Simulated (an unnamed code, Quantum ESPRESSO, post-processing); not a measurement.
# Screening and band shifts of 1T-SrClBr, 1 layer, part 5 of 6

Aim: how 1T-SrClBr, 1 layer screens a field along its normal, and what the field does to its bands.

Quantum ESPRESSO 7.5; plane-wave DFT, LDA, GBRV ultrasoft pseudopotentials; geometry and cross-check by the unnamed code with PAW datasets.

So far. Step 13 (Bands along a path: field -0.2 V/Å): Upper empty bands that drop with the field can be states of the vacuum, held by the sawtooth; they depend on the cell's width. Step 13 (Bands along a path: field -0.2 V/Å): Along this path the valence top lies at Γ and the conduction bottom at Γ.

### 14. Density by pp.x

The density shows how far the electrons spill into the vacuum.

f0.rho.in reads:

```
&inputpp
  prefix = 'f0'
  outdir = './out'
  filplot = 'f0.rho.dat'
  plot_num = 0
/
```

Started as:

```
$ OMP_NUM_THREADS=1 mpirun -n 2 pp.x -in f0.rho.in > f0.rho.out
```

Numbers of over 12 decimals in the logs are rounded to 6 here.

What it wrote:

```text
[banner, memory and clock lines left out]
Program POST-PROC v.7.5 starts

          URL

     ./out/f0.save/

     IMPORTANT: XC functional enforced from input :
     Exchange-correlation= PZ
                           (   1   1   0   0   0   0   0)
     Any further DFT definition will be discarded
     Please, verify this is what you really want

     negative rho (up, down):  7.972E-02 0.000E+00

     Adding external electric field

     Computed dipole along edir(3) :
        Dipole                0.0736 Ry au,          0.1871 Debye
        Dipole field          0.0004 Ry au,

        Potential amp.       -0.0281 Ry
        Total length         37.3170 bohr

     Calling punch_plot, plot_num =   0
     Writing data to file  f0.rho.dat
     Message from routine chdens:
     namelist plot not found or invalid, exiting
```

Numbers from this step:

| Quantity | Value |
| --- | --- |
| electrons by integration | 24.00 e |

Mean over planes. The valence density, planar mean by z:

```csv
z (Å),"valence density, planar mean (e/Å³)"
5.0,1.0e-5
5.5,5.0e-5
6.0,2.5e-4
6.5,0.00125
7.0,0.00624
7.5,0.0302
8.0,0.123
8.5,0.221
9.0,0.248
9.5,0.241
10.0,0.357
10.5,0.365
11.0,0.354
11.5,0.308
12.0,0.273
12.5,0.136
13.0,0.0302
13.5,0.00581
14.0,0.00113
14.5,2.2e-4
15.0,4.3e-5
15.5,8.6e-6
```

Valence density in the ca plane at fractional y = 0.000, with atoms of Sr within 0.2 Å of it. It is the smooth field of the valence electrons, not physical close to the nuclei.

Ten steps, logarithmic in the rise over the least value, from '0' (-1.3 e/Å³) to '9' (2.4 e/Å³), each cell a mean:
```
77777777777777777899999877777777777777777777
77777777777777777789998877777777777777777777
77777777777777777788888777777777777777777777
77777777777777777777777777777777777777777777
77777777777777788777777777777777777777777777
77777777777777788877777887777777777777777777
77777777777777788777777777777777777777777777
77777777777777777777777777777777777777777777
77777777777777777778887777777777777777777777
77777777777777777788988777777777777777777777
77777777777777777899999877777777777777777777
77777777777777777899099877777777777777777777
```
Columns run along c (16.0 Å, from fractional 0.15 to 0.93 of the cell), rows up along a (4.5 Å). Atoms in or near the plane, at fractional coordinates: Sr at (0.51, 0.00).

The density integrates to 24.000 electrons, as the 24 of the input ask.

### 15. Valence density

f2.rho.in reads:

```
&inputpp
  prefix = 'f2'
  outdir = './out'
  filplot = 'f2.rho.dat'
  plot_num = 0
/
```

Started as:

```
$ OMP_NUM_THREADS=1 mpirun -n 2 pp.x -in f2.rho.in > f2.rho.out
```

### 16. Charge moved by a field of 0.2 V/Å

This step gave:

```
largest charge moved across a plane : 8.76e-4 e/Å²
dipole step                         : -0.7570 eV
```

Planar mean against z:

z (Å), planar mean (e/Å³) and a bar from the least value:
```
        3    0.00000 #############
        4    0.00000 #############
        5    0.00000 #############
        6    0.00003 ##############
        7    0.00024 ####################
        8    0.00061 ##############################
        9    0.00002 ##############
       10   -0.00015 #########
       11    0.00011 ################
       12   -0.00024 ######
       13   -0.00046 
       14   -0.00007 ###########
       15   -0.00001 #############
       16    0.00000 #############
       17    0.00000 #############
```

Table of running integral, electrons below z by z:

```csv
z (Å),"running integral, electrons below z (e/Å²)"
4.0,7.9e-8
4.5,2.9e-7
5.0,1.1e-6
5.5,3.8e-6
6.0,1.3e-5
6.5,4.4e-5
7.0,1.3e-4
7.5,3.3e-4
8.0,6.4e-4
8.5,8.2e-4
9.0,8.8e-4
9.5,8.5e-4
10.0,7.6e-4
10.5,7.4e-4
11.0,7.9e-4
11.5,7.9e-4
12.0,7.2e-4
12.5,5.0e-4
13.0,2.3e-4
13.5,8.3e-5
14.0,2.6e-5
14.5,7.2e-6
15.0,1.9e-6
15.5,5.0e-7
16.0,1.2e-7
16.5,3.1e-8
```

### 17. Polarisability from the dipole between 0 and 0.1 V/A

Numbers from this step:

- change of slope in the vacuum: 0.10000 eV/Å
- polarisability a cell: 5.324 Å³
- sheet polarisability 4πα/A: 3.788 Å

The change of the potential energy, second field less first by z:

```csv
z (Å),"change of the potential energy, second field less first (eV)"
0.0,-0.409
0.5,-0.778
1.0,-0.728
1.5,-0.678
2.0,-0.628
2.5,-0.578
3.0,-0.528
3.5,-0.478
4.0,-0.428
4.5,-0.378
5.0,-0.329
5.5,-0.279
6.0,-0.229
6.5,-0.180
7.0,-0.133
7.5,-0.0918
8.0,-0.0618
8.5,-0.0444
9.0,-0.0330
9.5,-0.0224
10.0,-0.00914
10.5,0.00718
11.0,0.0227
11.5,0.0365
12.0,0.0513
12.5,0.0719
13.0,0.104
13.5,0.146
14.0,0.194
14.5,0.243
15.0,0.293
15.5,0.343
16.0,0.393
16.5,0.443
17.0,0.493
17.5,0.543
18.0,0.593
18.5,0.643
19.0,0.693
19.5,0.743
20.0,0.697
```

### 18. Dipole against field

The dipole along the normal, dipole moment by applied field:

```csv
applied field (V/Å),"dipole along the normal, dipole moment (e·Å)"
-0.200,-0.0349
0.000,0.0390
0.100,0.0759
0.200,0.113
```

### 19. Cross-check with the unnamed code: field 0.1 V/Å

As a check, the same structure is run in the unnamed code.

Level of this step: plane-wave DFT, PBE, unnamed-code PAW (unnamed code).

input.yaml reads:

```yaml
crystal:
  lattice:
    - [4.5164342999, 0.0, 0.0]
    - [-2.2582171499, 3.9113468382, 0.0]
    - [0.0, 0.0, 20.5701222601]
  atoms:
    - { symbol: Br, position: [0.6666666667, 0.3333333333, 0.4281054194] }
    - { symbol: Sr, position: [0.0, 0.0, 0.5066922418] }
    - { symbol: Cl, position: [0.3333333333, 0.6666666667, 0.5725126017] }
kpoints:
  mp_grid: { grid: [6, 6, 1] }
hamiltonian:
  xc: pbe
scf:
  occupations: { method: fermi_dirac, width: 0.054 }
  convergence: { dr2_threshold: 1.0e-09 }
efield:
  axis: 3
  dipole_correction: true
  ramp_position: 0.97
  ramp_width: 0.04
  amplitude: 0.1
output:
  write_potential: true
  write_density: true
  volumetric_format: npy
```

Started as:

```
$ dft run input.yaml --threads 2 --pin off --max-ram 4096MiB --backend cpu --events-out ev --progress --plain --runs-dir out
```

What it wrote:

```text
[...]
Crystal: 3 atoms, lattice volume = 363.378 Å³
Basis set: ecut = 420 eV, 7119 PW (Γ)
Bands: 16, of which v1, the nominal top of the filled ones, is band 12 counted from 1 (11 counted from 0)
Symmetry: 6 space group operations
[...]
k-points: 7 of 36 (time reversal used)
[...]
SCF iter   1: F=—  HF=-7414.073495 eV  |F-HF|=—  |Δ(HF+E_count)|=         —  Δρ=1.28e-2  dr2=1.26e0  ethr=3.10e-3  p=0.046 e·Å  D=2.28e-2 V/Å  ΔV_dip=-0.47 eV  dr2_dipole=4.68e-4  V_vac-E_F(+/−)=6.73/5.34 eV  ⟨swp⟩=14.4  Hψ=1111  notcnv=0
[...]
SCF iter  10: F=-7413.780362 eV  HF=-7413.780362 eV  |F-HF|=4.09e-11  |Δ(HF+E_count)|=  2.51e-10  Δρ=1.56e-7  dr2=1.27e-10  ethr=4.17e-12  p=0.077 e·Å  D=3.82e-2 V/Å  ΔV_dip=-0.79 eV  dr2_dipole=2.02e-11  V_vac-E_F(+/−)=5.42/4.34 eV  ⟨swp⟩=3.0  Hψ=244  notcnv=0
SCF 1 converged in 10 iterations: F = -7413.780362 eV  dr2 = 1.27e-10
[...]
SCF converged after 10 iterations
Free energy (F): -7413.780362 eV
[...]
Internal energy: -7413.780362 eV  (E = F + TS)
E sigma→0 (E₀):  -7413.780362 eV
Fermi energy:    -2.259898 eV
Dipole field:    D = 0.038203 V/Å  (p = 0.076718 e·Å, saw-weighted, corrected)
Work function:   not extracted (applied field tilts the vacuum); planar V_es + V_field profile in the machine report
[...]
--- Band table (eV; the first three rows and the last of 7) ---
  k-point 0: bands = [... 8 lower, -6.1328, -5.1138, -5.0182, -5.0182, 0.3383, 1.4652, 1.4652, 1.7133]
  k-point 1: bands = [... 8 lower, -6.0973, -5.3040, -5.0925, -5.0195, 0.8263, 1.2628, 1.7655, 1.7948]
  k-point 2: bands = [... 8 lower, -6.0321, -5.5229, -5.2250, -5.0637, 0.8142, 1.9478, 2.2225, 2.4033]
  k-point 6: bands = [... 8 lower, -6.0115, -5.4903, -5.4074, -5.2329, 1.6090, 1.6327, 2.0203, 3.2055]
```

It took 3.2 s on 2 threads; peak memory 0.43 GiB; 6.1 s of CPU time.

Read from the output:

| Property | Result |
| --- | --- |
| free energy | -7413.7804 eV |
| Fermi energy | -2.260 eV |
| gap by band count | 5.356 eV |
| dipole along the normal | 0.07672 e·Å |

At 0.1 V/Å the unnamed code's dipole is 0.0767 e Å against 0.0759 from pw.x, under another functional.

### 20. The same in the unnamed code: field -0.1 V/Å

input.yaml is the input of step 19 with these lines changed:

```diff
@@ -21,3 +21,3 @@
   ramp_width: 0.04
-  amplitude: 0.1
+  amplitude: -0.1
 output:
```

What it wrote:

```text
[...]
Crystal: 3 atoms, lattice volume = 363.378 Å³
Basis set: ecut = 420 eV, 7119 PW (Γ)
Bands: 16, of which v1, the nominal top of the filled ones, is band 12 counted from 1 (11 counted from 0)
Symmetry: 6 space group operations
[...]
k-points: 7 of 36 (time reversal used)
[...]
--- Band table (eV; the first three rows and the last of 7) ---
  k-point 0: bands = [... 8 lower, -6.2213, -5.0995, -4.9806, -4.9806, 0.2807, 1.4370, 1.4370, 1.6086]
  k-point 1: bands = [... 8 lower, -6.1900, -5.2615, -5.0507, -5.0045, 0.7523, 1.2173, 1.7369, 1.7822]
  k-point 2: bands = [... 8 lower, -6.1346, -5.4985, -5.1735, -5.0380, 0.7844, 1.8109, 2.1980, 2.4275]
  k-point 6: bands = [... 8 lower, -6.0663, -5.4935, -5.3763, -5.1738, 1.5617, 1.5882, 2.0043, 3.1861]
[key lines of the parts left out:]
SCF converged after 10 iterations
Free energy (F): -7413.772347 eV
Fermi energy:    -2.275804 eV
Dipole field:    D = 0.001707 V/Å  (p = 0.003427 e·Å, saw-weighted, corrected)
```

The job ended after 3.1 s (2 threads; peak memory 0.43 GiB; 6 s of CPU time).

Numbers from this step:

```
free energy             : -7413.7723 eV
Fermi energy            : -2.276 eV
gap by band count       : 5.261 eV
dipole along the normal : 0.003427 e·Å
```

### 21. Dipole against field, the unnamed code

The dipole along the normal, dipole moment by applied field:

```csv
applied field (V/Å),"dipole along the normal, dipole moment (e·Å)"
-0.1000,0.00343
0.0000,0.0401
0.1000,0.0767
```

### 22. SCF with pw.x, with mixing_mode = TF, mixing_beta = 0.5, electron_maxstep = 60 and nosym = True

A sensitivity test on the input.

Level of this step: plane-wave DFT, LDA, GBRV ultrasoft pseudopotentials (Quantum ESPRESSO 7.5).

f1.w0.in reads:

```
&control
  prefix = 'f1.w0'
  outdir = './out'
  pseudo_dir = './pseudo'
  calculation = 'scf'
  tprnfor = .true.
  tefield = .true.
  dipfield = .true.
/
&system
  ibrav = 0
  nat = 3
  ntyp = 3
  ecutwfc = 40
  ecutrho = 200
  occupations = 'smearing'
  smearing = 'fd'
  degauss = 0.004
  edir = 3
  emaxpos = 0.97
  eopreg = 0.04
  eamp = 0.00194469
  nosym = .true.
/
&electrons
  conv_thr = 1e-09
  mixing_beta = 0.5
  electron_maxstep = 60
  mixing_mode = 'TF'
/
ATOMIC_SPECIES
  Br  79.9040  br_lda_v1.4.uspp.F.UPF
  Sr  87.6200  sr_lda_v1.uspp.F.UPF
  Cl  35.4500  cl_lda_v1.4.uspp.F.UPF
CELL_PARAMETERS angstrom
  4.51643429986796 -0.00000000000000 0.00000000000000
  -2.25821714993398 3.91134683820904 0.00000000000000
  0.00000000000000 0.00000000000000 20.57012226010000
ATOMIC_POSITIONS crystal
  Br  0.666666666667 0.333333333333 0.428105419368
  Sr  -0.000000000000 0.000000000000 0.506692241831
  Cl  0.333333333333 0.666666666667 0.572512601701
K_POINTS automatic
  6 6 1 0 0 0
```

Started as:

```
$ OMP_NUM_THREADS=1 mpirun -n 2 pw.x -nk 2 -in f1.w0.in > f1.w0.out
```

What it wrote:

```text
[banner, memory and clock lines left out]
Program PWSCF v.7.5 starts
[citation notice left out]

[...]
bravais-lattice index     =            0
     lattice parameter (alat)  =       8.5348  a.u.
     unit-cell volume          =    2452.1978 (a.u.)^3
     number of atoms/cell      =            3
     number of atomic types    =            3
     number of electrons       =        24.00
     number of Kohn-Sham states=           16
     kinetic-energy cutoff     =      40.0000  Ry
     charge density cutoff     =     200.0000  Ry
     scf convergence threshold =      1.0E-09
     mixing beta               =       0.5000
     number of iterations used =            8  TF        mixing
     Exchange-correlation=  SLA  PZ   NOGX NOGC
                           (   1   1   0   0   0   0   0)

[...]
PseudoPot. # 1 for Br read from file:
     ./pseudo/br_lda_v1.4.uspp.F.UPF
     Pseudo is Ultrasoft + core correction, Zval =  7.0
     Generated by new atomic code, or converted to UPF format
     Using radial grid of  879 points,  6 beta functions with:
                l(1) =   0
                l(2) =   0
                l(3) =   1
                l(4) =   1
                l(5) =   2
                l(6) =   2
     Q(r) pseudized with  8 coefficients,  rinner =    1.100   1.100   1.100
                                                       1.100   1.100

     PseudoPot. # 2 for Sr read from file:
     ./pseudo/sr_lda_v1.uspp.F.UPF
     Pseudo is Ultrasoft + core correction, Zval = 10.0
     Generated by new atomic code, or converted to UPF format
     Using radial grid of  883 points,  6 beta functions with:
                l(1) =   0
                l(2) =   0
                l(3) =   1
                l(4) =   1
                l(5) =   2
                l(6) =   2
     Q(r) pseudized with  6 coefficients,  rinner =    1.400   1.400   1.400
                                                       1.400   1.400

     PseudoPot. # 3 for Cl read from file:
     ./pseudo/cl_lda_v1.4.uspp.F.UPF
     Pseudo is Ultrasoft + core correction, Zval =  7.0
     Generated by new atomic code, or converted to UPF format
     Using radial grid of  909 points,  6 beta functions with:
                l(1) =   0
                l(2) =   0
                l(3) =   1
                l(4) =   1
                l(5) =   2
                l(6) =   2
     Q(r) pseudized with  8 coefficients,  rinner =    1.300   1.300   1.300
                                                       1.300   1.300

     atomic species   valence    mass     pseudopotential
     Br                7.00    79.90400     Br( 1.00)
     Sr               10.00    87.62000     Sr( 1.00)
     Cl                7.00    35.45000     Cl( 1.00)

     No symmetry found

[...]
number of k points=    20  Fermi-Dirac smearing, width (Ry)=  0.0040
[...]
Dense  grid:   117109 G-vectors     FFT dimensions: (  40,  40, 180)

     Smooth grid:    83929 G-vectors     FFT dimensions: (  36,  36, 160)

     Initial potential from superposition of free atoms

     starting charge      23.9729, renormalised to      24.0000

     negative rho (up, down):  7.791E-02 0.000E+00

     Adding external electric field

     Computed dipole along edir(3) :
        Dipole                0.0039 Ry au,          0.0099 Debye
        Dipole field          0.0000 Ry au,

        E field amplitude [Ha a.u.]:  1.9447E-03
        Potential amp.        0.1437 Ry
        Total length         37.3170 bohr

     Starting wfcs are   21 randomized atomic wfcs

     Self-consistent Calculation

     iteration #  1     ecut=    40.00 Ry     beta= 0.50
     Davidson diagonalization with overlap
     ethr =  1.00E-02,  avg # of iterations =  3.1

     Threshold (ethr) on eigenvalues was too large:
     Diagonalizing with lowered threshold

     Davidson diagonalization with overlap
     ethr =  5.37E-04,  avg # of iterations =  1.9

     negative rho (up, down):  7.862E-02 0.000E+00

     Adding external electric field

     Computed dipole along edir(3) :
        Dipole                0.0039 Ry au,          0.0099 Debye
        Dipole field          0.0000 Ry au,

        E field amplitude [Ha a.u.]:  1.9447E-03
        Potential amp.        0.1437 Ry
        Total length         37.3170 bohr

     total energy              =    -150.54392713 Ry
     estimated scf accuracy    <       0.12570934 Ry

     iteration #  2     ecut=    40.00 Ry     beta= 0.50
[...]
negative rho (up, down):  7.922E-02 0.000E+00

[...]
Dipole                0.0039 Ry au,          0.0099 Debye
[...]
E field amplitude [Ha a.u.]:  1.9447E-03
[...]
total energy              =    -150.53831191 Ry
     estimated scf accuracy    <       0.03428934 Ry

     iteration #  3     ecut=    40.00 Ry     beta= 0.50
[...]
negative rho (up, down):  7.963E-02 0.000E+00

[...]
Dipole                0.0040 Ry au,          0.0103 Debye
[...]
E field amplitude [Ha a.u.]:  1.9447E-03
[...]
total energy              =    -150.54288211 Ry
     estimated scf accuracy    <       0.00552806 Ry

     iteration #  4     ecut=    40.00 Ry     beta= 0.50
[...]
negative rho (up, down):  7.989E-02 0.000E+00

[...]
Dipole                0.0042 Ry au,          0.0107 Debye
[...]
E field amplitude [Ha a.u.]:  1.9447E-03
[...]
total energy              =    -150.54318195 Ry
     estimated scf accuracy    <       0.00198074 Ry

     iteration #  5     ecut=    40.00 Ry     beta= 0.50
[...]
negative rho (up, down):  8.004E-02 0.000E+00

[...]
Dipole                0.0055 Ry au,          0.0140 Debye
[...]
E field amplitude [Ha a.u.]:  1.9447E-03
[...]
total energy              =    -150.54302113 Ry
     estimated scf accuracy    <       0.00152983 Ry

     iteration #  6     ecut=    40.00 Ry     beta= 0.50
[...]
negative rho (up, down):  8.120E-02 0.000E+00

[...]
Dipole                0.0090 Ry au,          0.0228 Debye
[...]
E field amplitude [Ha a.u.]:  1.9447E-03
[...]
total energy              =    -150.54286996 Ry
     estimated scf accuracy    <       0.00097844 Ry

[...]
iteration # 32     ecut=    40.00 Ry     beta= 0.50
[...]
negative rho (up, down):  7.972E-02 0.000E+00

[...]
Dipole                0.1432 Ry au,          0.3639 Debye
[...]
E field amplitude [Ha a.u.]:  1.9447E-03
[...]
total energy              =    -150.54303598 Ry
     estimated scf accuracy    <          4.8E-09 Ry

     iteration # 33     ecut=    40.00 Ry     beta= 0.50
[...]
negative rho (up, down):  7.973E-02 0.000E+00

[...]
Dipole                0.1432 Ry au,          0.3640 Debye
[...]
E field amplitude [Ha a.u.]:  1.9447E-03
[...]
total energy              =    -150.54303598 Ry
     estimated scf accuracy    <          3.2E-09 Ry

     iteration # 34     ecut=    40.00 Ry     beta= 0.50
[...]
negative rho (up, down):  7.973E-02 0.000E+00

[...]
Dipole                0.1433 Ry au,          0.3641 Debye
[...]
E field amplitude [Ha a.u.]:  1.9447E-03
[...]
total energy              =    -150.54303598 Ry
     estimated scf accuracy    <          1.8E-09 Ry

     iteration # 35     ecut=    40.00 Ry     beta= 0.50
[...]
negative rho (up, down):  7.972E-02 0.000E+00

[...]
Dipole                0.1434 Ry au,          0.3645 Debye
[...]
E field amplitude [Ha a.u.]:  1.9447E-03
[...]
End of self-consistent calculation

          k = 0.0000 0.0000 0.0000 ( 10501 PWs)   bands (ev):

   -37.8339 -20.0660 -19.8409 -19.8409 -17.7826 -17.2557  -6.5998  -6.3417
    -6.3417  -5.3186  -5.2182  -5.2182  -0.1531   1.0648   1.0648   1.3513

          k = 0.0000 0.1925 0.0000 ( 10509 PWs)   bands (ev):

   -37.8323 -20.0371 -19.9306 -19.8493 -17.6792 -17.2908  -6.5726  -6.3984
    -6.3039  -5.5201  -5.2968  -5.2201   0.3602   0.8410   1.3700   1.4823

[...]
the Fermi energy is    -1.6280 ev

!    total energy              =    -150.54303598 Ry
     estimated scf accuracy    <          8.0E-10 Ry
     smearing contrib. (-TS)   =      -0.00000000 Ry
     internal energy E=F+TS    =    -150.54303598 Ry

     The total energy is F=E-TS. E is the sum of the following terms:
     one-electron contribution =    -489.99761350 Ry
     hartree contribution      =     246.58097345 Ry
     xc contribution           =     -53.46061173 Ry
     ewald contribution        =     146.33466821 Ry
     electric field correction =      -0.00045241 Ry

     convergence has been achieved in  35 iterations

     negative rho (up, down):  7.972E-02 0.000E+00

     Forces acting on atoms (cartesian axes, Ry/au):

     atom    1 type  1   force =     0.00000000    0.00000001    0.01359333
     atom    2 type  2   force =     0.00000000    0.00000000    0.00137567
     atom    3 type  3   force =    -0.00000000   -0.00000001   -0.01496900

     Total force =     0.020267     Total SCF correction =     0.000021

[...]
```

Beside the run it was changed from:

```csv
quantity,this run,unchanged run,difference
dipole along the normal (e·Å),0.07589,0.07593,-4.2e-5
free energy (eV),-2048.242,-2048.242,0
SCF iterations,35,8,
```

The free energy moves by +0 meV an atom.

This run starts from superposed atoms, the unchanged one from a saved density, so their iteration counts don't compare.

The physical values in this table move by up to 0.055 %.

(Continued in part 6 of 6.)

[Logs are printed without paths, hosts, clocks, repeated set-up lines and the standing remarks that a program may print on its own settings, such as how far it seeks lower states.]

[Hosts, paths, dates, database ids (printed as entryN), source tags and the programs' standing remarks are cut or masked in the printed files.]

[Maps of the electrostatic potential energy from the unnamed code leave out the sawtooth potential of an applied field or a dipole correction, so their vacuum need not be flat; planar profiles and work functions include it.]
